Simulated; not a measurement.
# Photoemission of C(111) with CHF2 on 25 % of the top atoms and H on the rest, part 2 of 2

Aim: core-level components, unfolded bands and work function of C(111) with CHF2 on 25 % of the top atoms and H on the rest.

DFT, PBE, plane-wave PAW, scalar-relativistic; PAW set soft_1 (the session's first sound run).

So far, gap on the k-mesh (eV): step 2 (relaxation) 2.93.

## 3. Bands by layer (continued)

Simulated valence spectra by photon energy, shown to 13 eV, since a deeper line would dwarf them at some energies; the 100 % can be that line's tail at the edge; this run's widths, added to any smearing of the DOS itself: Gaussian 0.35 eV, Lorentzian 0.1 eV plus 0.05 an eV of depth. Intensity against binding energy, zero at the valence-band maximum; values in % of the maximum within 13 eV:

| binding energy (eV) | 21.2 eV | 60 eV | 1486.7 eV | 5414.7 eV | 9251.7 eV |
| --- | --- | --- | --- | --- | --- |
| -1.0 | 1.03 | 0.602 | 1.15 | 1.21 | 1.16 |
| -0.5 | 1.42 | 0.735 | 1.33 | 1.35 | 1.30 |
| 0.0 | 4.20 | 1.17 | 1.93 | 1.72 | 1.59 |
| 0.5 | 7.51 | 1.87 | 3.20 | 2.90 | 2.70 |
| 1.0 | 17.9 | 4.67 | 6.18 | 5.01 | 4.50 |
| 1.5 | 30.3 | 8.00 | 9.73 | 7.54 | 6.69 |
| 2.0 | 34.3 | 8.47 | 10.9 | 8.49 | 7.54 |
| 2.5 | 46.3 | 11.5 | 15.5 | 12.5 | 11.2 |
| 3.0 | 54.1 | 16.5 | 18.9 | 13.9 | 12.1 |
| 3.5 | 69.6 | 36.6 | 34.8 | 23.8 | 20.2 |
| 4.0 | 78.3 | 41.5 | 41.6 | 29.6 | 25.5 |
| 4.5 | 78.2 | 46.8 | 47.5 | 34.5 | 29.9 |
| 5.0 | 95.9 | 85.4 | 74.8 | 47.3 | 38.8 |
| 5.5 | 97.8 | 99.1 | 83.9 | 51.2 | 41.5 |
| 6.0 | 91.3 | 78.6 | 74.3 | 51.6 | 44.1 |
| 6.5 | 58.4 | 44.4 | 48.3 | 38.1 | 34.0 |
| 7.0 | 52.0 | 30.6 | 43.8 | 41.3 | 38.8 |
| 7.5 | 52.9 | 26.1 | 44.2 | 45.2 | 43.3 |
| 8.0 | 49.4 | 26.6 | 47.3 | 49.8 | 48.0 |
| 8.5 | 51.0 | 41.4 | 61.5 | 61.4 | 58.5 |
| 9.0 | 71.7 | 73.5 | 99.5 | 95.9 | 90.6 |
| 9.5 | 46.4 | 43.3 | 66.8 | 68.5 | 65.7 |
| 10.0 | 31.5 | 20.0 | 56.9 | 69.1 | 68.6 |
| 10.5 | 29.8 | 16.3 | 60.5 | 76.4 | 76.4 |
| 11.0 | 23.5 | 14.5 | 62.5 | 79.9 | 80.1 |
| 11.5 | - | 12.8 | 60.1 | 77.2 | 77.3 |
| 12.0 | - | 11.1 | 56.4 | 72.6 | 72.7 |
| 12.5 | - | 12.7 | 66.2 | 84.6 | 84.6 |

Maxima picked by a test of local sharpness, so broad peaks and shoulders can be missing; peaks within 0.45 eV of a curve's cut are left out. Valence peaks, by row:

| photon energy (eV) | binding energy (eV) | height (% of the maximum within 13 eV) | main shell | its share (%) |
| --- | --- | --- | --- | --- |
| 21.2 | 9.03 | 71.83 | C 2p | 49.66 |
| 21.2 | 7.43 | 52.9 | C 2p | 71.8 |
| 21.2 | 5.68 | 100 | C 2p | 48.39 |
| 21.2 | 5.08 | 96.68 | C 2p | 50.91 |
| 21.2 | 3.88 | 78.79 | C 2p | 68.35 |
| 21.2 | 1.43 | 30.64 | C 2p | 83.01 |
| 60 | 27.08 | 10.75 | F 2s | 71.89 |
| 60 | 25.58 | 10.93 | F 2s | 81.96 |
| 60 | 12.98 | 13.94 | F 2p | 54.65 |
| 60 | 9.03 | 73.77 | F 2p | 81.95 |
| 60 | 5.58 | 100 | F 2p | 92.12 |
| 60 | 3.78 | 45.24 | F 2p | 79.1 |
| 60 | 1.38 | 8.217 | F 2p | 49.43 |
| 1487 | 27.03 | 180.7 | F 2s | 96.28 |
| 1487 | 25.58 | 203.7 | F 2s | 98.82 |
| 1487 | 15.73 | 63.8 | C 2s | 88.76 |
| 1487 | 14.58 | 72.92 | C 2s | 84.84 |
| 1487 | 13.18 | 79.87 | C 2s | 65.32 |
| 1487 | 10.88 | 62.98 | C 2s | 71.18 |
| 1487 | 9.03 | 100 | F 2p | 39.07 |
| 1487 | 5.63 | 85.63 | F 2p | 69.25 |
| 1487 | 3.83 | 43.1 | F 2p | 53.11 |
| 5415 | 27.03 | 243.6 | F 2s | 97.25 |
| 5415 | 25.58 | 276.5 | F 2s | 99.12 |
| 5415 | 15.73 | 89.01 | C 2s | 91.08 |
| 5415 | 14.58 | 100.1 | C 2s | 87.68 |
| 5415 | 13.23 | 103.4 | C 2s | 69.82 |
| 5415 | 10.88 | 80.43 | C 2s | 79.89 |
| 5415 | 9.03 | 96.38 | C 2s | 42.2 |
| 5415 | 5.78 | 54.66 | C 2s | 50.88 |
| 5415 | 3.88 | 29.93 | C 2s | 55.12 |
| 9252 | 27.03 | 245.6 | F 2s | 97.45 |
| 9252 | 25.58 | 279.2 | F 2s | 99.17 |
| 9252 | 15.73 | 90.49 | C 2s | 91.46 |
| 9252 | 14.58 | 101.5 | C 2s | 88.16 |
| 9252 | 13.23 | 103.5 | C 2s | 70.48 |
| 9252 | 10.88 | 80.57 | C 2s | 81.46 |
| 9252 | 9.03 | 91.06 | C 2s | 45.68 |
| 9252 | 5.83 | 45.67 | C 2s | 63.36 |

The planar mean, electrostatic potential oscillates, so the rows of the table below give means over windows of 1 Å about each position, cut where the curve ends. Its maxima inside the range that stand out by 2 % of the span (Å: eV): 7.4: -0.141, 9.4: -0.963, 11.4: -1.10, 13.6: -0.658. Its minima: 7.1: -0.806, 8.4: -19.0, 10.4: -19.1, 12.4: -19.3, 14.7: -4.49.

From the valence-band maximum. Planar mean, electrostatic potential against z; means over each step:

z (Å), planar mean, electrostatic potential (eV) and a bar from the least value:
```
        0        4.3 #############################
        1        3.9 ############################
        2        3.7 ############################
        3        3.7 ############################
        4        3.7 ############################
        5        3.7 ############################
        6        3.3 ###########################
        7        0.1 #####################
        8      -12.4 
        9       -8.2 #######
       10      -11.8 #
       11       -9.3 #####
       12      -10.8 ###
       13      -10.0 ####
       14       -1.7 ##################
       15       -2.6 #################
       16        4.2 #############################
       17        5.0 ##############################
       18        5.0 ##############################
       19        5.0 ##############################
       20        5.0 ##############################
       21        4.8 ##############################
```

The intensity has structure finer than the step of the table below, so its rows give means over 2 eV, whole bins alone (the curve runs from -28.5 to 1.39 eV). Peaks (eV: height): F K -9.0: 62.0, -5.5: 100.0; F K, E along x -9.1: 78.4, -5.0: 86.7; F K, E along y -9.0: 50.0, -5.6: 139; F K, E along z -8.9: 59.0, -5.7: 109; C K -4.1: 100.0.

Shapes are the site's partial DOS without matrix elements, which overweights lines from ligand s bands. The intensity by emission energy less the core level's binding energy, zero at the valence-band maximum; means over each step; 7 of 8 lines; values in % of the unpolarised maximum:

| emission energy less the core level's binding energy (eV) | F K | F K, E along x | F K, E along y | F K, E along z | C K | C K, E along x | C K, E along y |
| --- | --- | --- | --- | --- | --- | --- | --- |
| -26 | 0.767 | 1.28 | 0.420 | 0.604 | 1.31 | 2.55 | 0.619 |
| -24 | 0.292 | 0.383 | 0.218 | 0.274 | 0.746 | 1.29 | 0.481 |
| -22 | 0.229 | 0.286 | 0.191 | 0.211 | 0.879 | 0.972 | 0.853 |
| -20 | 0.299 | 0.356 | 0.250 | 0.290 | 3.36 | 3.50 | 3.47 |
| -18 | 0.506 | 0.590 | 0.402 | 0.527 | 8.93 | 9.51 | 9.55 |
| -16 | 1.20 | 1.51 | 0.898 | 1.17 | 14.7 | 15.7 | 15.8 |
| -14 | 4.86 | 7.46 | 3.64 | 3.49 | 17.4 | 18.9 | 19.3 |
| -12 | 8.56 | 14.4 | 6.53 | 4.72 | 26.9 | 26.8 | 27.7 |
| -10 | 26.9 | 38.9 | 20.6 | 21.4 | 37.2 | 34.4 | 37.4 |
| -8 | 33.0 | 36.2 | 27.0 | 35.9 | 55.9 | 51.8 | 53.8 |
| -6 | 71.8 | 44.2 | 88.4 | 82.8 | 80.3 | 76.3 | 77.1 |
| -4 | 41.3 | 34.9 | 47.9 | 41.0 | 94.1 | 90.2 | 91.8 |
| -2 | 6.29 | 3.44 | 7.12 | 8.31 | 58.6 | 58.2 | 58.9 |
| 0 | 1.27 | 0.864 | 1.34 | 1.60 | 9.78 | 11.9 | 12.0 |

Sums over each group's atoms; left-over states aren't shared out by site. Site centres, by row:

| group | element | shell | occupied states | centre of occupied part (eV) | centre up to the window's top (eV) |
| --- | --- | --- | --- | --- | --- |
| adsorbate | C | 2s | 0.9751 | -15.99 | -7.921 |
| adsorbate | C | 2p | 2.563 | -11.09 | -3.751 |
| adsorbate | F | 2s | 3.701 | -24.29 | -22.73 |
| adsorbate | F | 2p | 10.82 | -6.964 | -6.153 |
| adsorbate | H | 1s | 3.292 | -7.805 | -3.511 |
| layer 1 | C | 2s | 3.842 | -13.17 | -9.863 |
| layer 1 | C | 2p | 12.59 | -6.787 | -4.95 |
| layer 2 | C | 2s | 3.726 | -13.34 | -10.09 |
| layer 2 | C | 2p | 12.14 | -7.122 | -5.258 |
| layer 3 | C | 2s | 3.763 | -13.16 | -10.04 |
| layer 3 | C | 2p | 12.19 | -7.044 | -5.292 |
| middle | C | 2s | 3.759 | -13.18 | -10.14 |
| middle | C | 2p | 12.19 | -7.056 | -5.368 |
| other layers | C | 2s | 7.641 | -13.06 | -9.596 |
| other layers | C | 2p | 24.73 | -6.749 | -4.917 |
| other layers | H | 1s | 3.41 | -7.147 | -2.464 |

Window up to 7.9 eV. Shell moments, by row:

| element | shell | occupied states an atom | centre of occupied part (eV) | rms width of occupied part (eV) | centre up to the window's top (eV) | rms width up to the window's top (eV) |
| --- | --- | --- | --- | --- | --- | --- |
| C | 2s | 0.9482 | -13.28 | 4.423 | -9.78 | 8.553 |
| C | 2p | 3.056 | -7.056 | 4.422 | -5.045 | 6.345 |
| F | 2s | 1.851 | -24.29 | 5.203 | -22.73 | 8.373 |
| F | 2p | 5.409 | -6.964 | 3.086 | -6.153 | 4.349 |
| H | 1s | 0.8378 | -7.47 | 4.381 | -2.956 | 7.281 |

Recipe: projected DOS times atomic cross section and asymmetry factor (unpolarised light, 54.7° from the beam), occupied states only, Fermi edge at 300 K, a Lorentzian width of 0.1 eV growing by 0.05 eV per eV of binding energy, and a resolution of 0.35 eV. Each atom is damped by exp[−depth/(λ cos θ)], θ = 75° from the normal, λ from the universal curve. Curves are cut 10 eV under the photon energy, above any shell that the free atom's threshold puts out of reach, or at the lower edge of the window: 11.2 eV at 21.2 eV, 28.5 eV at 60 eV, 28.5 eV at 1486.7 eV, 28.5 eV at 5414.7 eV and 28.5 eV at 9251.7 eV. Matrix elements of the solid and inelastic losses aren't modelled, nor non-dipole terms, which matter above 3 keV.

Share of each shell in the spectrum's area (%), by photon energy:

| shell | 21.2 eV | 60 eV | 1486.7 eV | 5414.7 eV | 9251.7 eV |
| --- | --- | --- | --- | --- | --- |
| C 2s | 1.5 | 5.8 | 36.9 | 43.0 | 44.1 |
| C 2p | 64.9 | 15.3 | 3.7 | 1.2 | 0.7 |
| F 2s | 0.0 | 7.0 | 46.0 | 51.5 | 52.5 |
| F 2p | 26.6 | 70.1 | 13.2 | 4.2 | 2.5 |
| H 1s | 7.0 | 1.8 | 0.1 | 0.1 | 0.1 |

Cross sections used, in Mb an electron:

| shell | 21.2 eV | 60 eV | 1486.7 eV | 5414.7 eV | 9251.7 eV |
| --- | --- | --- | --- | --- | --- |
| C 2s | 0.58 | 0.38 | 3.1e-4 | 6.8e-6 | 1.3e-6 |
| C 2p | 2.7 | 0.33 | 9.8e-6 | 5.9e-8 | 6.5e-9 |
| F 2s | - | 0.35 | 0.0014 | 4.0e-5 | 8.0e-6 |
| F 2p | 2.0 | 1.1 | 1.3e-4 | 1.0e-6 | 1.2e-7 |
| H 1s | 1.9 | 0.092 | 3.0e-6 | 3.7e-8 | 6.0e-9 |

Regions along c: top from 12.4 to 19.0 Å, middle from 9.2 to 12.4 Å, bottom from 3.0 to 9.2 Å. The top region's edge passes close to a layer, so the weights are only a guide.

States with weight above 0.08 nearest the zero at K of the zone, within the window kept, -6.5 to 7.5 eV (levels that the program groups as degenerate share a row):

| E (eV) | weight, total | weight, top | weight, middle | weight, bottom |
| --- | --- | --- | --- | --- |
| -5.73 | 0.30 | 0.21 | 0.04 | 0.05 |
| -5.52 | 0.40 | 0.24 | 0.05 | 0.10 |
| -5.18 | 0.28 | 0.17 | 0.04 | 0.06 |
| -5.09 | 0.49 | 0.06 | 0.09 | 0.35 |
| -4.91 | 0.73 | 0.14 | 0.45 | 0.15 |
| -4.87 | 0.89 | 0.12 | 0.51 | 0.26 |
| -4.79 | 0.25 | 0.05 | 0.14 | 0.06 |
| -4.52 | 0.74 | 0.24 | 0.22 | 0.28 |
| 4.90 | 0.16 | 0.14 | 0.01 | 0.00 |
| 5.46 | 0.13 | 0.11 | 0.02 | 0.00 |

States with weight above 0.08 nearest the zero at Γ of the zone, within the window kept, -6.5 to 7.5 eV (levels that the program groups as degenerate share a row):

| E (eV) | weight, total | weight, top | weight, middle | weight, bottom |
| --- | --- | --- | --- | --- |
| -3.84 | 0.61 | 0.27 | 0.16 | 0.18 |
| -1.99 | 1.00 | 0.13 | 0.70 | 0.16 |
| -1.98 | 1.00 | 0.13 | 0.70 | 0.17 |
| -1.14 | 0.93 | 0.25 | 0.41 | 0.27 |
| -1.06 | 0.99 | 0.27 | 0.28 | 0.45 |
| -1.06 | 1.00 | 0.27 | 0.27 | 0.45 |
| 0.00 | 1.00 | 0.14 | 0.49 | 0.36 |
| 0.00 | 1.00 | 0.14 | 0.49 | 0.36 |
| 2.93 | 1.00 | 0.01 | 0.05 | 0.85 |
| 3.95 | 0.77 | 0.65 | 0.03 | 0.01 |

The largest force component on a free atom is 0.009 eV/Å, so the atoms are at rest for these settings too.

## 4. Z+1 stand-in on atom 8

This step: DFT, PBE, plane-wave PAW, own files, scalar-relativistic.

System of this step: H8C24NF2. The cell holds 35 atoms: 2 F, 8 H, 24 C and 1 N. Cell: a = 5.044 Å, b = 5.044 Å, c = 21.668 Å, α = 90.0°, β = 90.0°, γ = 60.0°. It derives from C. Regions: ad, 7 atoms (1 C, 2 F and 4 H); L1, 4 atoms (1 N and 3 C); L2, 4 atoms (4 C); L3, 4 atoms (4 C); mid, 4 atoms (4 C); rest, 12 atoms (8 C and 4 H). Vacuum lies along c.

An atom with a screened core hole acts much like the next element, so total energies with that element on different sites give core-level shifts.

input.yaml reads:

```yaml
crystal:
  lattice:
    - [5.044499777, 0.0, 0.0]
    - [2.5222498885, 4.3686649563, 0.0]
    - [0.0, 0.0, 21.6679089229]
  atoms:
    - { symbol: F, position: [0.1597716647, 0.108354418, 0.6937062399] }
    - { symbol: F, position: [0.7319692751, 0.1079061196, 0.6937141024] }
    - { symbol: H, position: [0.132322303, 0.7358112828, 0.678648552] }
    - { symbol: C, position: [0.0123822457, -0.0246986233, 0.6639944455] }
    - { symbol: H, position: [0.5021807407, -0.0043609085, 0.6361775687] }
    - { symbol: H, position: [-0.0028710776, 0.4988405677, 0.6373368564] }
    - { symbol: H, position: [0.5041072067, 0.4987672272, 0.6373392071] }
    - { symbol: "N", position: [-0.0008038977, 0.0016240854, 0.590677378] }
    - { symbol: C, position: [0.500604778, -0.0012032506, 0.5861917938] }
    - { symbol: C, position: [-0.0003423471, 0.5005393258, 0.5868411444] }
    - { symbol: C, position: [0.4998428125, 0.5005184869, 0.5868427174] }
    - { symbol: C, position: [0.8332958118, 0.3334321278, 0.5652236815] }
    - { symbol: C, position: [0.3334668939, 0.3330841834, 0.5642183866] }
    - { symbol: C, position: [0.8335904295, 0.8335340931, 0.5648059626] }
    - { symbol: C, position: [0.3329013507, 0.8335093842, 0.5648084539] }
    - { symbol: C, position: [0.8342025493, 0.3316000499, 0.4933650886] }
    - { symbol: C, position: [0.3332172122, 0.3335661103, 0.4928951086] }
    - { symbol: C, position: [0.8347575864, 0.8340760185, 0.493209693] }
    - { symbol: C, position: [0.3311729083, 0.8340671993, 0.4932127895] }
    - { symbol: C, position: [0.1665319735, 0.1666172526, 0.4693195937] }
    - { symbol: C, position: [0.6668493249, 0.1666193165, 0.4693186654] }
    - { symbol: C, position: [0.1666286705, 0.6667363368, 0.4691733175] }
    - { symbol: C, position: [0.6666812687, 0.6666441385, 0.4698520169] }
    - { symbol: C, position: [0.166666667, 0.166666667, 0.398047275] }
    - { symbol: C, position: [0.666666667, 0.166666667, 0.398047275] }
    - { symbol: C, position: [0.166666667, 0.666666667, 0.398047275] }
    - { symbol: C, position: [0.666666667, 0.666666667, 0.398047275] }
    - { symbol: C, position: [0.0, 0.0, 0.374286233] }
    - { symbol: C, position: [0.5, 0.0, 0.374286233] }
    - { symbol: C, position: [0.0, 0.5, 0.374286233] }
    - { symbol: C, position: [0.5, 0.5, 0.374286233] }
    - { symbol: H, position: [0.0, 0.0, 0.323058401] }
    - { symbol: H, position: [0.5, 0.0, 0.323058401] }
    - { symbol: H, position: [0.0, 0.5, 0.323058401] }
    - { symbol: H, position: [0.5, 0.5, 0.323058401] }
kpoints:
  mp_grid: { grid: [6, 6, 1] }
scf:
  occupations: { method: fermi_dirac, width: 0.02 }
  n_extra_bands: 27
hamiltonian:
  xc: pbe
  pseudopotentials: { kind: paw, source: dft }
output:
  forces: true
  write_potential: true
  volumetric_format: []
efield:
  axis: 3
  dipole_correction: true
```

Started as:

```
> dft run input.yaml --threads 8 --pin off --max-ram 22528MiB --backend cpu --events-out ev --progress --plain --runs-dir out
```

It took 3.1 min on 8 threads of Arm Neoverse V1, shared host; peak memory 7.1 GiB.

This run has no spin polarisation although its electron count is odd.

This step gave:

```yaml
free_energy: -8142.9613 eV
energy_at_zero_smearing: -8142.9565 eV
smearing_term_ts: 0.009587 eV
fermi_energy: 4.720 eV
```

## 5. Z+1 stand-in on atom 20

System of this step: H8C24NF2. The cell holds 35 atoms: 2 F, 8 H, 24 C and 1 N. Cell: a = 5.044 Å, b = 5.044 Å, c = 21.668 Å, α = 90.0°, β = 90.0°, γ = 60.0°. It derives from C. Regions: ad, 7 atoms (1 C, 2 F and 4 H); L1, 4 atoms (4 C); L2, 4 atoms (4 C); L3, 4 atoms (4 C); mid, 4 atoms (1 N and 3 C); rest, 12 atoms (8 C and 4 H). Vacuum lies along c.

The same swap on atom 20.

Changes to input.yaml since step 4:

```diff
@@ -13,3 +13,3 @@
     - { symbol: H, position: [0.5041072067, 0.4987672272, 0.6373392071] }
-    - { symbol: "N", position: [-0.0008038977, 0.0016240854, 0.590677378] }
+    - { symbol: C, position: [-0.0008038977, 0.0016240854, 0.590677378] }
     - { symbol: C, position: [0.500604778, -0.0012032506, 0.5861917938] }
@@ -25,3 +25,3 @@
     - { symbol: C, position: [0.3311729083, 0.8340671993, 0.4932127895] }
-    - { symbol: C, position: [0.1665319735, 0.1666172526, 0.4693195937] }
+    - { symbol: "N", position: [0.1665319735, 0.1666172526, 0.4693195937] }
     - { symbol: C, position: [0.6668493249, 0.1666193165, 0.4693186654] }
```

Elapsed: 2.6 min, on 8 threads; peak memory 7.1 GiB.

This step gave:

```
free energy             : -8143.4301 eV
energy at zero smearing : -8143.4271 eV
smearing term TS        : 0.005915 eV
Fermi energy            : 4.761 eV
```

## 6. Shifts from the Z+1 runs

An atom with a screened core hole acts like the next element, so the difference of two such total energies is the shift between the two sites; positive is more bound. Shifts count from the last listed atom of each element.

| atom | region | replaced by | shell meant | free energy (eV) | shift (eV) |
| --- | --- | --- | --- | --- | --- |
| C8 | layer 1 | N | 1s | -8142.961 | +0.47 |
| C20 | middle | N | 1s | -8143.430 | +0.00 |

The stand-in's nearest image is 5.0 Å away. The method gives no absolute levels and the same shift for every shell of an atom.

## 7. Results

| Property | Result |
| --- | --- |
| ionisation potential | 4.98 eV (upper face; lower face 3.72 eV) |
| electron affinity (Kohn–Sham) | 2.06 eV (slab's lowest empty level against the upper vacuum) |
| C core shifts among the listed atoms, from the last listed one | +0.00 to +0.47 eV |

In words: The valence top of C(111) with CHF2 on 25 % of the top atoms and H on the rest lies 4.98 eV (upper face; lower face 3.72 eV) below the vacuum and the lowest empty level 2.06 eV below the vacuum of the upper face. That empty level sits on the lower face (86 % of its weight), so it is a surface level and no edge of the bulk's conduction band; it lies 0.80 eV below the vacuum of that face. Only the strongest levels a point were stored, too few to count surface states. The upper face's value lies 1.26 eV above that of the hydrogen-covered lower face; the difference is the dipole step of the groups. Core shifts by the Z+1 route: C +0.00 to +0.47 eV. Among the sites run, the most bound C 1s level is that of C8 (layer 1), bonded to 4 C; the least bound, 0.47 eV shallower, that of C20 (middle), bonded to 4 C. With the next element in place the extra electron enters the lowest empty band of the cell, and its attraction to the stand-in enters the order. At 21.2 eV the valence spectrum has its highest listed peaks within 10.8 eV at 3.9 eV (C 2p), 5.1 eV (C 2p), 5.7 eV (mixed, C 2p leading), 7.4 eV (C 2p) and 9.0 eV (mixed, C 2p leading). At 1486.7 eV the valence spectrum has its highest listed peaks within 28.1 eV at 5.6 eV (F 2p), 9.0 eV (mixed, F 2p leading), 13.2 eV (C 2s), 25.6 eV (F 2s) and 27.0 eV (F 2s). The shell named is the one with most of the intensity, cross sections included, not always the one with most states there. The slab's own atoms span 4.7 Å, so bulk bands appear as a few quantum-well levels, and states of the two faces can mix. The program warns of density or levels in the vacuum in some of these runs, so vacuum levels and energy differences can be a little off. The affinity uses the Kohn–Sham gap, which is too small, so the true affinity is lower and the true ionisation potential usually higher.

[Logs are printed without paths, hosts, clocks, repeated set-up lines and the standing remarks that a program may print on its own settings, such as how far it seeks lower states.]

[Hosts, paths, dates, database ids (printed as entryN), source tags and the programs' standing remarks are cut or masked in the printed files.]

[Maps of the electrostatic potential energy from the program leave out the sawtooth potential of an applied field or a dipole correction, so their vacuum need not be flat; work functions include it.]
